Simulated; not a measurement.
**Br on Au(111): change of the work function**

Wanted: Δφ(θ) for Br/Au(111), starting from the fcc site.

Method: plane-wave DFT, PBE, built-in PAW.

**1. Set-up**

The cell holds 4 atoms: 4 Au. Its edges and angles: a = 2.885 Å, b = 2.885 Å, c = 25.067 Å, α = 90.0°, β = 90.0°, γ = 60.0°. Vacuum lies along c.

**2. The clean slab**

The bare slab comes first, as the zero from which every change is counted. The two lowest layers are held at bulk places and the upper ones relax. The dipole correction removes the false field that a one-sided slab makes across the periodic vacuum, so each face gets a flat vacuum level of its own.

The input, input.yaml:

```yaml
crystal:
  lattice:
    - [2.8849956672, 0.0, 0.0]
    - [1.4424978336, 2.4984795376, 0.0]
    - [0.0, 0.0, 25.0667672949]
  atoms:
    - { symbol: Au, position: [0.0, 0.0, 0.3590411118] }
    - { symbol: Au, position: [0.3333333333, 0.3333333333, 0.4530137039] }
    - { symbol: Au, position: [0.6666666667, 0.6666666667, 0.5469862961] }
    - { symbol: Au, position: [0.0, 0.0, 0.6409588882] }
kpoints:
  mp_grid: { grid: [12, 12, 1] }
hamiltonian:
  xc: pbe
scf:
  occupations: { method: fermi_dirac, width: 0.1 }
  convergence: { dr2_threshold: 1.0e-08 }
efield:
  axis: 3
  dipole_correction: true
  ramp_position: 0.97
  ramp_width: 0.06
relax:
  f_tol: 0.02
  max_steps: 60
  constraints: [{ sites: [0, 1] }]
output:
  write_potential: true
  write_density: true
  volumetric_format: npy
```

Launch:

```
$ dft run input.yaml --threads 4 --pin off --max-ram 16384MiB --backend cpu --events-out ev --progress --plain --runs-dir out
```

Numbers of over 12 decimals in the logs are rounded to 6 here.

Log:

```text
Engine: dft, aarch64-unknown-linux-gnu
Pseudopotentials: kind: paw
Pseudopotential: Au, paw, valence charge 19, recommended cutoff 420 eV (normal), Au.paw
Functional definition: PBE
  parameter kappa = 0.804
  parameter beta = 0.066725
  exchange = pbe_x(kappa = kappa, mu = beta*pi^2/3)
  correlation = pbe_c(beta = beta)
Crystal: 4 atoms, lattice volume = 180.684 Å³
Basis set: ecut = 420 eV, 3551 PW (Γ), exchange–correlation on 40×40×360 points (8 copies of the dense FFT grid, shifted against one another)
Bands: 46, of which v1, the nominal top of the filled ones, is band 38 counted from 1 (37 counted from 0)
Symmetry: 6 space group operations
k-points: 19 of 144 (time reversal used)
Non-local potential: Au, projectors of the file, l = 0: 3, l = 1: 2, l = 2: 2, l = 3: 1
PAW form: soft (Blöchl's): semilocal exchange-correlation on the pseudo side does not see the compensation charge
PAW one-centre angular grid: Au, 590 points (default); XC on 64 Gauss nodes
Initial density: superposition of atomic densities (neutral atoms: chi_scale 0, normalization atom), corrected by the library's trained network
Initial wavefunctions: pseudopotential atomic-orbital guess
Functional: x = pbe(κ = 0.804, μ = 0.219515), c = pbe(β = 0.066725)
SCF iter   1: F=—  HF=-52596.643584 eV  |F-HF|=—  |Δ(HF+E_count)|=         —  Δρ=2.65e-3  dr2=1.90e-1  ethr=1.77e-3  p=0.000 e·Å  D=2.37e-14 V/Å  ΔV_dip=-0.00 eV  dr2_dipole=3.35e-8  V_vac-E_F(+/−)=4.66/4.66 eV  ⟨swp⟩=8.5  Hψ=3805  notcnv=0  defer=13
efield: sawtooth ramp at fractional position 0.9700 (set: `efield.ramp_position`, or a place that a band, a saddle search or an elastic batch's reference lends), width 0.0600; the density the first Hamiltonian is built on has a dipole p = 0.000 e·Å; the dipole correction subtracts the counter field D = 2.37e-14 V/Å, which shifts the + side's vacuum level by -0.00 eV against the − side's; the planar-averaged density in the ramp window peaks in size at 8.1e-6 e/Å³
preconditioner: auto → LDOS  [metal: Δε(μ)=0.172 eV  Ē_g=9.110 eV  σ=0.100 eV  W_gap=0.38  n_scr=18 (ndim 8)  ℏωp=18.3 eV  f_vac=0.579  D(μ)=1.84/eV (n_scr^D=10)  β→1.0]
SCF iter   2: F=—  HF=-52596.644385 eV  |F-HF|=—  |Δ(HF+E_count)|=   8.01e-4  Δρ=2.54e-3  dr2=2.99e-2  ethr=2.50e-4  p=-0.000 e·Å  D=-4.26e-5 V/Å  ΔV_dip=0.00 eV  dr2_dipole=1.06e-8  V_vac-E_F(+/−)=5.15/5.15 eV  ⟨swp⟩=2.2  Hψ=1469  notcnv=0  defer=30
SCF iter   3: F=—  HF=-52596.638968 eV  |F-HF|=—  |Δ(HF+E_count)|=   5.42e-3  Δρ=5.04e-4  dr2=1.80e-3  ethr=3.94e-5  p=-0.000 e·Å  D=-1.46e-5 V/Å  ΔV_dip=0.00 eV  dr2_dipole=1.40e-8  V_vac-E_F(+/−)=5.06/5.05 eV  ⟨swp⟩=2.0  Hψ=1309  notcnv=0  defer=30
SCF iter   4: F=—  HF=-52596.638909 eV  |F-HF|=—  |Δ(HF+E_count)|=   5.84e-5  Δρ=2.39e-4  dr2=4.64e-4  ethr=2.37e-6  p=-0.000 e·Å  D=-5.95e-6 V/Å  ΔV_dip=0.00 eV  dr2_dipole=7.80e-11  V_vac-E_F(+/−)=5.08/5.08 eV  ⟨swp⟩=2.3  Hψ=1444  notcnv=0  defer=30
SCF iter   5: F=—  HF=-52596.638839 eV  |F-HF|=—  |Δ(HF+E_count)|=   7.03e-5  Δρ=6.27e-5  dr2=1.28e-5  ethr=6.10e-7  p=-0.000 e·Å  D=-2.82e-6 V/Å  ΔV_dip=0.00 eV  dr2_dipole=2.92e-11  V_vac-E_F(+/−)=5.09/5.09 eV  ⟨swp⟩=2.1  Hψ=1264  notcnv=0  defer=30
SCF iter   6: F=—  HF=-52596.638844 eV  |F-HF|=—  |Δ(HF+E_count)|=   5.10e-6  Δρ=1.93e-5  dr2=5.64e-7  ethr=1.69e-8  p=-0.000 e·Å  D=-1.44e-6 V/Å  ΔV_dip=0.00 eV  dr2_dipole=5.84e-11  V_vac-E_F(+/−)=5.09/5.09 eV  ⟨swp⟩=3.1  Hψ=1625  notcnv=0  defer=30
SCF iter   7: F=—  HF=-52596.638889 eV  |F-HF|=—  |Δ(HF+E_count)|=   4.47e-5  Δρ=6.30e-6  dr2=5.34e-8  ethr=7.43e-10  p=-0.000 e·Å  D=-6.30e-7 V/Å  ΔV_dip=0.00 eV  dr2_dipole=1.48e-11  V_vac-E_F(+/−)=5.09/5.09 eV  ⟨swp⟩=2.1  Hψ=1289  notcnv=0  defer=30
SCF iter   8: F=-52596.638889 eV  HF=-52596.638889 eV  |F-HF|=8.84e-9  |Δ(HF+E_count)|=   2.57e-7  Δρ=1.33e-6  dr2=2.77e-9  ethr=1.32e-11  p=-0.000 e·Å  D=-8.92e-8 V/Å  ΔV_dip=0.00 eV  dr2_dipole=6.00e-13  V_vac-E_F(+/−)=5.09/5.09 eV  ⟨swp⟩=10.5  Hψ=6252  notcnv=0
SCF 1 converged in 8 iterations: F = -52596.638889 eV  dr2 = 2.77e-9
  greatest PAW one-centre occupation: 1.000 electrons in one spin orbital (limit 2), on the Au atom at site 0 (counted from 0), in its partial waves of l = 0
relax step   1: F+E_penalty+E_count = -52596.63888925 eV  Δ(F+E_penalty+E_count) = +0.000e0 eV  max|allowed force component| = 4.529e-1 eV/Å  Δτ_max = 0.0000 Å  (8 SCF iters, accepted)
Initial density: handed on by an earlier stage of this run
Initial wavefunctions: those handed on with the density
iter 1 solved again at ethr=6.60e-5 eV; its pass at ethr=3.10e-3 eV (dr2=5.02e-2 eV) is discarded
SCF iter   1: F=—  HF=-52596.690389 eV  |F-HF|=—  |Δ(HF+E_count)|=         —  Δρ=5.26e-3  dr2=5.37e-2  ethr=6.60e-5  p=0.000 e·Å  D=2.11e-6 V/Å  ΔV_dip=-0.00 eV  dr2_dipole=6.16e-4  V_vac-E_F(+/−)=5.11/5.11 eV  ⟨swp⟩=2.0  Hψ=3735  notcnv=0  defer=19
efield: sawtooth ramp at fractional position 0.9700 (set: `efield.ramp_position`, or a place that a band, a saddle search or an elastic batch's reference lends), width 0.0600; the density the first Hamiltonian is built on has a dipole p = 0.000 e·Å; the dipole correction subtracts the counter field D = 2.11e-6 V/Å, which shifts the + side's vacuum level by -0.00 eV against the − side's; the planar-averaged density in the ramp window peaks in size at 1.2e-5 e/Å³
preconditioner: auto → LDOS  [metal: Δε(μ)=0.042 eV  Ē_g=9.104 eV  σ=0.100 eV  W_gap=0.10  n_scr=18 (ndim 8)  ℏωp=18.3 eV  f_vac=0.572  D(μ)=2.06/eV (n_scr^D=10)  β→1.0]
SCF iter   2: F=—  HF=-52596.694778 eV  |F-HF|=—  |Δ(HF+E_count)|=   4.39e-3  Δρ=3.93e-3  dr2=9.20e-2  ethr=6.60e-5  p=0.004 e·Å  D=3.99e-3 V/Å  ΔV_dip=-0.10 eV  dr2_dipole=1.25e-2  V_vac-E_F(+/−)=4.99/5.09 eV  ⟨swp⟩=2.4  Hψ=1486  notcnv=0  defer=19
SCF iter   3: F=—  HF=-52596.676926 eV  |F-HF|=—  |Δ(HF+E_count)|=   1.79e-2  Δρ=6.43e-4  dr2=3.08e-3  ethr=6.60e-5  p=-0.002 e·Å  D=-1.74e-3 V/Å  ΔV_dip=0.04 eV  dr2_dipole=9.43e-4  V_vac-E_F(+/−)=5.14/5.10 eV  ⟨swp⟩=2.1  Hψ=1442  notcnv=0  defer=19
SCF iter   4: F=—  HF=-52596.676902 eV  |F-HF|=—  |Δ(HF+E_count)|=   2.43e-5  Δρ=3.74e-4  dr2=7.20e-4  ethr=4.05e-6  p=-0.002 e·Å  D=-2.42e-3 V/Å  ΔV_dip=0.06 eV  dr2_dipole=5.96e-5  V_vac-E_F(+/−)=5.15/5.09 eV  ⟨swp⟩=2.1  Hψ=1311  notcnv=0  defer=22
SCF iter   5: F=—  HF=-52596.676753 eV  |F-HF|=—  |Δ(HF+E_count)|=   1.49e-4  Δρ=7.00e-5  dr2=3.56e-5  ethr=9.47e-7  p=-0.003 e·Å  D=-3.00e-3 V/Å  ΔV_dip=0.08 eV  dr2_dipole=5.36e-6  V_vac-E_F(+/−)=5.17/5.09 eV  ⟨swp⟩=2.1  Hψ=1300  notcnv=0  defer=22
[...]
efield: sawtooth ramp at fractional position 0.9700 (set: `efield.ramp_position`, or a place that a band, a saddle search or an elastic batch's reference lends), width 0.0600; the density the first Hamiltonian is built on has a dipole p = -0.003 e·Å; the dipole correction subtracts the counter field D = -2.99e-3 V/Å, which shifts the + side's vacuum level by +0.08 eV against the − side's; the planar-averaged density in the ramp window peaks in size at 1.1e-5 e/Å³
preconditioner: auto → LDOS  [metal: Δε(μ)=0.030 eV  Ē_g=9.090 eV  σ=0.100 eV  W_gap=0.07  n_scr=18 (ndim 8)  ℏωp=18.3 eV  f_vac=0.571  D(μ)=2.08/eV (n_scr^D=10)  β→1.0]
SCF iter   2: F=—  HF=-52596.680183 eV  |F-HF|=—  |Δ(HF+E_count)|=   3.19e-5  Δρ=1.03e-3  dr2=4.91e-3  ethr=7.51e-6  p=-0.001 e·Å  D=-1.07e-3 V/Å  ΔV_dip=0.03 eV  dr2_dipole=1.07e-3  V_vac-E_F(+/−)=5.12/5.09 eV  ⟨swp⟩=2.3  Hψ=1669  notcnv=0  defer=32
SCF iter   3: F=—  HF=-52596.679185 eV  |F-HF|=—  |Δ(HF+E_count)|=   9.98e-4  Δρ=1.75e-4  dr2=8.20e-5  ethr=6.46e-6  p=-0.003 e·Å  D=-2.60e-3 V/Å  ΔV_dip=0.07 eV  dr2_dipole=9.63e-6  V_vac-E_F(+/−)=5.16/5.09 eV  ⟨swp⟩=2.0  Hψ=1319  notcnv=0  defer=32
SCF iter   4: F=—  HF=-52596.679167 eV  |F-HF|=—  |Δ(HF+E_count)|=   1.78e-5  Δρ=6.40e-5  dr2=1.93e-5  ethr=1.08e-7  p=-0.003 e·Å  D=-2.59e-3 V/Å  ΔV_dip=0.06 eV  dr2_dipole=7.14e-6  V_vac-E_F(+/−)=5.15/5.09 eV  ⟨swp⟩=3.1  Hψ=1610  notcnv=0  defer=32
SCF iter   5: F=—  HF=-52596.679194 eV  |F-HF|=—  |Δ(HF+E_count)|=   2.68e-5  Δρ=3.22e-5  dr2=5.78e-6  ethr=2.54e-8  p=-0.003 e·Å  D=-2.71e-3 V/Å  ΔV_dip=0.07 eV  dr2_dipole=1.92e-6  V_vac-E_F(+/−)=5.16/5.09 eV  ⟨swp⟩=2.3  Hψ=1097  notcnv=0  defer=32
SCF iter   6: F=—  HF=-52596.679242 eV  |F-HF|=—  |Δ(HF+E_count)|=   4.82e-5  Δρ=7.79e-6  dr2=3.31e-7  ethr=7.61e-9  p=-0.003 e·Å  D=-2.76e-3 V/Å  ΔV_dip=0.07 eV  dr2_dipole=1.31e-7  V_vac-E_F(+/−)=5.16/5.09 eV  ⟨swp⟩=2.6  Hψ=1366  notcnv=0  defer=32
SCF iter   7: F=-52596.679242 eV  HF=-52596.679242 eV  |F-HF|=2.74e-8  |Δ(HF+E_count)|=   1.23e-9  Δρ=2.02e-6  dr2=8.87e-9  ethr=1.32e-11  p=-0.003 e·Å  D=-2.78e-3 V/Å  ΔV_dip=0.07 eV  dr2_dipole=7.36e-10  V_vac-E_F(+/−)=5.16/5.09 eV  ⟨swp⟩=8.9  Hψ=6680  notcnv=0
SCF 3 converged in 7 iterations: F = -52596.679242 eV  dr2 = 8.87e-9
relax step   3: F+E_penalty+E_count = -52596.67924179 eV  Δ(F+E_penalty+E_count) = -2.442e-3 eV  max|allowed force component| = 3.338e-2 eV/Å  Δτ_max = 0.0445 Å  (7 SCF iters, accepted)
SCF iter   1: F=—  HF=-52596.679325 eV  |F-HF|=—  |Δ(HF+E_count)|=         —  Δρ=2.15e-4  dr2=1.30e-4  ethr=1.62e-6  p=-0.003 e·Å  D=-2.78e-3 V/Å  ΔV_dip=0.07 eV  dr2_dipole=2.24e-5  V_vac-E_F(+/−)=5.16/5.09 eV  ⟨swp⟩=3.0  Hψ=1833  notcnv=0  defer=33
efield: sawtooth ramp at fractional position 0.9700 (set: `efield.ramp_position`, or a place that a band, a saddle search or an elastic batch's reference lends), width 0.0600; the density the first Hamiltonian is built on has a dipole p = -0.003 e·Å; the dipole correction subtracts the counter field D = -2.78e-3 V/Å, which shifts the + side's vacuum level by +0.07 eV against the − side's; the planar-averaged density in the ramp window peaks in size at 1.2e-5 e/Å³
preconditioner: auto → LDOS  [metal: Δε(μ)=0.025 eV  Ē_g=9.092 eV  σ=0.100 eV  W_gap=0.06  n_scr=18 (ndim 8)  ℏωp=18.3 eV  f_vac=0.571  D(μ)=2.08/eV (n_scr^D=10)  β→1.0]
SCF iter   2: F=—  HF=-52596.679299 eV  |F-HF|=—  |Δ(HF+E_count)|=   2.61e-5  Δρ=1.39e-4  dr2=8.08e-5  ethr=1.71e-7  p=-0.003 e·Å  D=-3.01e-3 V/Å  ΔV_dip=0.08 eV  dr2_dipole=1.09e-5  V_vac-E_F(+/−)=5.17/5.09 eV  ⟨swp⟩=2.6  Hψ=1757  notcnv=0  defer=33
SCF iter   3: F=—  HF=-52596.679293 eV  |F-HF|=—  |Δ(HF+E_count)|=   5.89e-6  Δρ=2.59e-5  dr2=1.41e-6  ethr=1.06e-7  p=-0.003 e·Å  D=-2.83e-3 V/Å  ΔV_dip=0.07 eV  dr2_dipole=1.27e-7  V_vac-E_F(+/−)=5.16/5.09 eV  ⟨swp⟩=2.0  Hψ=1266  notcnv=0  defer=33
SCF iter   4: F=—  HF=-52596.679345 eV  |F-HF|=—  |Δ(HF+E_count)|=   5.24e-5  Δρ=7.47e-6  dr2=1.30e-7  ethr=1.86e-9  p=-0.003 e·Å  D=-2.85e-3 V/Å  ΔV_dip=0.07 eV  dr2_dipole=3.26e-9  V_vac-E_F(+/−)=5.16/5.09 eV  ⟨swp⟩=2.8  Hψ=1607  notcnv=0  defer=33
SCF iter   5: F=-52596.679345 eV  HF=-52596.679345 eV  |F-HF|=1.63e-8  |Δ(HF+E_count)|=   1.80e-9  Δρ=1.58e-6  dr2=5.83e-9  ethr=1.32e-11  p=-0.003 e·Å  D=-2.84e-3 V/Å  ΔV_dip=0.07 eV  dr2_dipole=1.44e-10  V_vac-E_F(+/−)=5.16/5.09 eV  ⟨swp⟩=8.5  Hψ=6508  notcnv=0
SCF 4 converged in 5 iterations: F = -52596.679345 eV  dr2 = 5.83e-9
relax step   4: F+E_penalty+E_count = -52596.67934504 eV  Δ(F+E_penalty+E_count) = -1.032e-4 eV  max|allowed force component| = 3.321e-4 eV/Å  Δτ_max = 0.0072 Å  (5 SCF iters, accepted)
NSCF: frozen V_eff on 19 k-points
the band table was solved once a step of the walk had ended and its energy, with any forces and stress, was formed, with the checks that follow a solve (4848 applications of the Hamiltonian). They found nothing against the state; the energy, forces and stress were not computed again (output.eigenvalues in the input reference)
WARN: The input density's exchange-correlation potential varies sharply where the density is thin. Do not read a vacuum level from v_tot or v_xc, or from such a field of the output density. On a cell that repeats whose density bears no net charge and no dipole along the vacuum's axis use v_es (v_loc + v_h of the components); under efield.dipole_correction with no amplitude use v_es + v_field, which holds any external [...]
SCF converged after 5 iterations
Free energy (F): -52596.679345 eV
Harris-Foulkes:  -52596.679345 eV  (|F-HF|=1.63e-8)
Internal energy: -52596.616976 eV  (E = F + TS)
E sigma→0 (E₀):  -52596.648161 eV
Entropy (-TS):   -0.062369 eV (-15.592 meV/atom)
Fermi energy:    4.576791 eV
Dipole field:    D = -0.002861 V/Å  (p = -0.002856 e·Å, saw-weighted, corrected)
Work function:   Φ+ = 5.1611 eV   Φ− = 5.0894 eV
Levels:          The Fermi level and band energies are counted from a zero that moves with the ramp; work functions are not
--- Per-component energies (eV) ---
  E_band       = -2028.269013
  E_kinetic    = 2417.174752
  E_local      = -123812.545826  (includes V_loc(G=0)·N_el)
  E_nonlocal   = 297.482365
  E_hartree    = 60807.441548
  E_xc         = -909.996381
  E_vxc        = -1098.008811  (∫ρ·V_xc dr)
  E_paw        = -38827.364877  (= ΣΔE_a)
  E_vpaw       = -1447.265217  (= ΣTr[D̂ρ^β])
  E_aug_tail   = 0.005791  (compensation charges beyond the density's cutoff)
  E_efield     = 0.000004  (sawtooth field / dipole correction)
  E_vefield    = 0.016680  (∫n·V_field dr)
  E_ewald      = 47431.185648
  E_smearing   = -0.062369  (= −TS)
  E_closure    = 0.000000  (closes the sum)
  Σ components = -52596.679345   (vs F -52596.679345, Δ=0.00e0)
--- Forces (eV/Å), atoms counted from 1 ---
  atom   1  Au    -0.00000000     0.00000000    -0.46100368
  atom   2  Au     0.00000000    -0.00000000     0.46099689
  atom   3  Au     0.00000000    -0.00000000    -0.00028474
  atom   4  Au     0.00000000    -0.00000000     0.00033215
  max |Σ_I F_I| component: 4.06e-5 eV/Å
--- Band table (eV; the first three rows and the last of 19) ---
  k-point 0: bands = [... 34 lower, 1.7691, 2.2535, 2.2535, 2.5120, 2.5120, 3.2454, 4.5875, 8.8871, ... 4 higher]
  k-point 1: bands = [... 34 lower, 1.7913, 1.9875, 2.2470, 2.3346, 2.5176, 3.6533, 5.1813, 8.9999, ... 4 higher]
  k-point 2: bands = [... 34 lower, 1.7371, 1.7451, 2.2250, 2.5297, 2.6213, 4.3338, 6.3960, 9.3547, ... 4 higher]
  k-point 18: bands = [... 34 lower, 2.3516, 2.3787, 7.4935, 7.5162, 7.5524, 8.1112, 9.4211, 9.4522, ... 4 higher]
--- Relaxed structure (4 steps of the walk, 4 accepted, 0 SCFs on fresh bases) ---
  F+E_penalty+E_count = -52596.67934504 eV   max|allowed force component| = 3.321e-4 eV/Å
  atoms:
    - { symbol: Au, position: [0.0, 0.0, 0.359041] }
    - { symbol: Au, position: [0.333333, 0.333333, 0.453014] }
    - { symbol: Au, position: [0.666667, 0.666667, 0.550234] }
    - { symbol: Au, position: [1.4451660324752276e-17, 0, 0.649948] }
```

The job ended after 15 s (4 threads of Arm Neoverse V1, shared host; peak memory 0.5 GiB; 55 s of CPU time).

Step by step:

```csv
step,energy less that of the first step (eV),largest force component (eV/Å)
1,0.0000,0.4529
2,-0.0379,0.1601
3,-0.0404,0.0334
4,-0.0405,0.0003
```

Forces are held to the 6 operations that the run works with; a distortion that breaks them can't arise in this run.

The atoms that moved most (Å):

```csv
atom,dx,dy,dz,length
Au4,0.000,0.000,0.225,0.225
Au3,0.000,0.000,0.081,0.081
```

Final coordinates:

```cif
data_structure
_symmetry_space_group_name_H-M 'P 1'
_symmetry_Int_Tables_number 1
_cell_length_a 2.8850
_cell_length_b 2.8850
_cell_length_c 25.0668
_cell_angle_alpha 90.000
_cell_angle_beta 90.000
_cell_angle_gamma 60.000
_cell_volume 180.68
loop_
_atom_site_label
_atom_site_type_symbol
_atom_site_fract_x
_atom_site_fract_y
_atom_site_fract_z
_atom_site_occupancy
Au1 Au 0.00000 0.00000 0.35904 1
Au2 Au 0.33333 0.33333 0.45301 1
Au3 Au 0.66667 0.66667 0.55023 1
Au4 Au 0.00000 0.00000 0.64995 1
```

Numbers from this step:

```yaml
energy_at_zero_smearing: -52596.6482 eV
work_function_upper_face: 5.161 eV
work_function_lower_face: 5.089 eV
dipole_along_the_normal: -0.002856 e·Å
step_between_the_vacuum_levels: 0.07171 eV
```

Running mean over 2.356 Å of the planar mean; the ramp of the sawtooth is left out. Electron's electrostatic potential energy less the Fermi level against z:

z (Å), electron's electrostatic potential energy less the Fermi level (eV) and a bar from the least value:
```
      3.5       5.09 ##############################
      4.0       5.09 ##############################
      4.5       5.09 ##############################
      5.0       5.09 ##############################
      5.5       5.07 ##############################
      6.0       5.03 ##############################
      6.5       4.84 #############################
      7.0       4.02 ############################
      7.5       1.06 #####################
      8.0      -3.47 ###########
      8.5      -7.10 ####
      9.0      -8.30 #
      9.5      -8.57 
     10.0      -8.66 
     10.5      -8.70 
     11.0      -8.73 
     11.5      -8.66 
     12.0      -8.28 #
     12.5      -8.00 ##
     13.0      -8.13 #
     13.5      -8.52 
     14.0      -8.47 #
     14.5      -7.78 ##
     15.0      -7.31 ###
     15.5      -7.54 ###
     16.0      -8.13 #
     16.5      -7.87 ##
     17.0      -5.77 ######
     17.5      -1.46 ################
     18.0       2.69 #########################
     18.5       4.60 #############################
     19.0       5.02 ##############################
     19.5       5.13 ##############################
     20.0       5.15 ##############################
     20.5       5.16 ##############################
     21.0       5.16 ##############################
     21.5       5.16 ##############################
     22.0       5.16 ##############################
```

The relaxation took 4 steps and lowered the energy by 0.040 eV; the largest force on the free atoms ends at 3.3e-4 eV/Å.

The work function of the upper face is 5.16 eV.

[end of part 1 of 4]

[Logs are printed without paths, hosts, clocks, repeated set-up lines and the standing remarks that a program may print on its own settings, such as how far it seeks lower states.]

[Hosts, paths, dates, database ids (printed as entryN), source tags and the programs' standing remarks are cut or masked in the printed files.]

[Maps of the electrostatic potential energy from the program leave out the sawtooth potential of an applied field or a dipole correction, so their vacuum need not be flat; planar profiles and work functions include it.]
